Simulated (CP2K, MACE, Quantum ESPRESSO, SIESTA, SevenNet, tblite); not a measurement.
**Binding in h-BN on Pt(111) (46 atoms), from plane waves to learned potentials**

How much energy holds the two parts of h-BN on Pt(111) (46 atoms) together at one geometry, and how far do cheaper bases, tight binding and learned potentials lie from plane waves?

Results are calculated, not measured.

## 1. The cell

The cell holds 46 atoms (28 Pt, 9 B and 9 N), with edges of 7.54, 7.54 and 25.13 Å. Recipe: 1 layer(s) of h-BN at its own lattice constant on a slab of Pt(111) strained in the plane by up to 1.5 % to a common cell of 49 Å^2; gaps of 3.25 Å as starting values, 15 Å of vacuum, lowest layers held; not relaxed, displaced by a Gaussian of 0.01 Å. Lattice constants are starting values near those of PBE. Regions: Pt(111), 28 atoms; h-BN, 18 atoms.

## 2. The reference input

Quantum ESPRESSO 7.5: Kohn-Sham DFT, PBE+D3(BJ), SSSP efficiency 1.3.0 pseudopotentials, plane waves. Its input, pw.in, for the unchanged cell:

```
&control
  calculation = 'scf'
  pseudo_dir = './pseudo'
  outdir = './tmp'
  disk_io = 'none'
  tprnfor = .true.
/
&system
  ibrav = 0
  nat = 46
  ntyp = 3
  ecutwfc = 60
  ecutrho = 480
  nosym = .true.
  occupations = 'smearing'
  smearing = 'fd'
  degauss = 0.003675
  vdw_corr = 'dft-d3'
  dftd3_version = 4
  dftd3_threebody = .false.
/
&electrons
  conv_thr = 2.3e-07
  electron_maxstep = 100
  mixing_beta = 0.2
  mixing_mode = 'local-TF'
  diagonalization = 'david'
/
ATOMIC_SPECIES
Pt 195.084 Pt.upf
B 10.810 B.upf
N 14.007 N.upf
CELL_PARAMETERS angstrom
7.53600 0.00000 0.00000
-3.76800 6.52637 0.00000
0.00000 0.00000 25.12624
ATOMIC_POSITIONS crystal
Pt 0.04931 0.23716 0.29828
Pt 0.99924 0.00133 0.38880
Pt 0.23983 0.18931 0.48106
Pt 0.04841 0.24034 0.57134
[... 40 atom lines left out ...]
B 0.66546 0.66751 0.70182
N 0.88846 0.77858 0.70105
K_POINTS gamma
```

```console
$ OMP_NUM_THREADS=1 mpirun -np 4 pw.x -in pw.in > output.txt
```

The job ended after 8.2 min (4 MPI ranks of Arm Neoverse V1, shared host; peak memory 4.1 GiB).

It converged with an r.m.s. force component of 0.25 eV/Å.

## 3. Levels of theory

Every level solves the same cells as single points, and levels with atom-centred bases add cells with ghost atoms. CPU time is summed over a level's finished runs, on a host shared with the other runs, so it is rough; the force column is the median over cells of the r.m.s. difference of force components from the reference.

```
                       level                      basis or training data  k-points  runs finished  CPU time  peak memory (GiB)  force difference (meV/Å)
              QE, PBE+D3(BJ)     plane waves, SSSP efficiency, 60/480 Ry         Γ         7 of 7     3.1 h                4.1                 reference
CP2K double zeta, PBE+D3(BJ)        DZVP-UZH, GTH-PBE potentials, 600 Ry         Γ         9 of 9         -                  -                        12
             tblite GFN1-xTB  tight binding with its own dispersion term         Γ         6 of 7         -                  -                       541
          MACE MP-0b3 medium          trained on PBE(+U) plane-wave data         -         7 of 7         -                  -                       239
               SevenNet l3i5          trained on PBE(+U) plane-wave data         -         7 of 7         -                  -                       116
```

Runs without a converged result: tblite GFN1-xTB, 1 single point (not converged). A level enters a table below only where it finished every cell that the table needs.

The reference's own r.m.s. force component runs from 151 to 353 meV/Å over these cells.

## 4. Interaction energy

Whole cell less its two parts, each frozen at its place in the whole and solved in the same cell at the same level, so that each level's energy zero cancels. The face is 49.18 Å²; the nearest atoms of the two parts stand 3.25 Å apart. Counterpoise: each part solved again with the other's basis functions left in place, without its atoms.

| level | interaction (eV) | per area (meV/Å²) | with counterpoise (meV/Å²) | pairwise dispersion term (meV/Å²) | the rest (meV/Å²) | net force on the upper part, outwards (eV/Å) |
| --- | --- | --- | --- | --- | --- | --- |
| QE, PBE+D3(BJ) | -1.647 | -33.5 | - | -37.9 | 4.4 | -0.02 |
| CP2K double zeta, PBE+D3(BJ) | -1.687 | -34.3 | -32.5 | -37.7 | 3.4 | -0.04 |
| tblite GFN1-xTB | -2.656 | -54.0 | - | - | - | 0.93 |
| MACE MP-0b3 medium | -2.545 | -51.7 | - | - | - | 1.26 |
| SevenNet l3i5 | 0.239 | 4.9 | - | - | - | 1.87 |

The rest is the uncorrected interaction less the dispersion term. Worked for the reference: -83549.3889 eV for the whole, less -80268.9046 and -3278.8370 eV for the parts, leaves -1.6473 eV; over 49.18 Å² that is -33.5 meV/Å², or -0.54 J/m².

## 5. Moving the upper part

The upper part is moved rigidly along the normal; energies are in meV/Å², less that of the unmoved cell at the same level, with no counterpoise.

| level | -0.3 Å | +0.4 Å | +1.2 Å | +3 Å |
| --- | --- | --- | --- | --- |
| QE, PBE+D3(BJ) | 3.50 | 3.79 | 15.91 | 28.09 |
| CP2K double zeta, PBE+D3(BJ) | 3.61 | 3.93 | 16.49 | 29.04 |
| tblite GFN1-xTB | 11.08 | -2.66 | 1.84 | - |
| MACE MP-0b3 medium | 10.04 | -3.60 | 15.77 | 51.75 |
| SevenNet l3i5 | 14.83 | -8.60 | -5.32 | -4.86 |

## 6. Findings

With plane waves (PBE+D3(BJ)) the parts bind by 33.5 meV/Å² at this geometry: the dispersion term gives -37.9 and the rest 4.4 meV/Å². CP2K double zeta, PBE+D3(BJ) gives -34.3 meV/Å²; counterpoise takes 1.8 off the binding and leaves -32.5, farther from the reference, which lies between the two. CP2K double zeta, PBE+D3(BJ) shares the reference's dispersion term within 1 meV/Å², so agreement with it tests only the rest.

The learned potentials give -51.7 (MACE MP-0b3 medium) and 4.9 (SevenNet l3i5) meV/Å². They carry no dispersion term, so the fair yardstick is the reference without it, 4.4 meV/Å². MACE MP-0b3 medium lies over 10 meV/Å² from it. tblite GFN1-xTB gives -54.0 meV/Å², 1.6 times the reference. Among the positions run, the reference is lowest at the unmoved cell; MACE MP-0b3 medium at +0.4 Å and SevenNet l3i5 at +0.4 Å.

Caveats: The parts are frozen, so their deformation isn't counted. Without counterpoise, atom-centred bases tend to overbind, since each part borrows the other's functions; counterpoise can overcorrect a small basis. The parts also feel their periodic images across the vacuum, and no dipole correction is made. No level relaxed the geometry, so these aren't equilibrium binding energies. The reference samples only Γ, in a cell whose shortest periodic width is 7 Å. Spin–orbit coupling is left out, which matters for the levels of the heavy elements. The reference isn't exact: its cutoffs and mesh weren't converged further here. The learned potentials mimic data converged in k, so the sampling error of the reference's coarse mesh counts against them here, while programs on the same mesh share it. CP2K warns in some runs that its smearing reaches the highest orbitals computed, so too few empty orbitals were added. Where levels are smeared, the DFT runs use Fermi–Dirac occupations at 580 K (0.05 eV), and energies are free energies.

[Logs are printed without paths, hosts, clocks, repeated set-up lines and the standing remarks that a program may print on its own settings, such as how far it seeks lower states.]

[Hosts, paths, dates, database ids (printed as entryN), source tags and the programs' standing remarks are cut or masked in the printed files.]
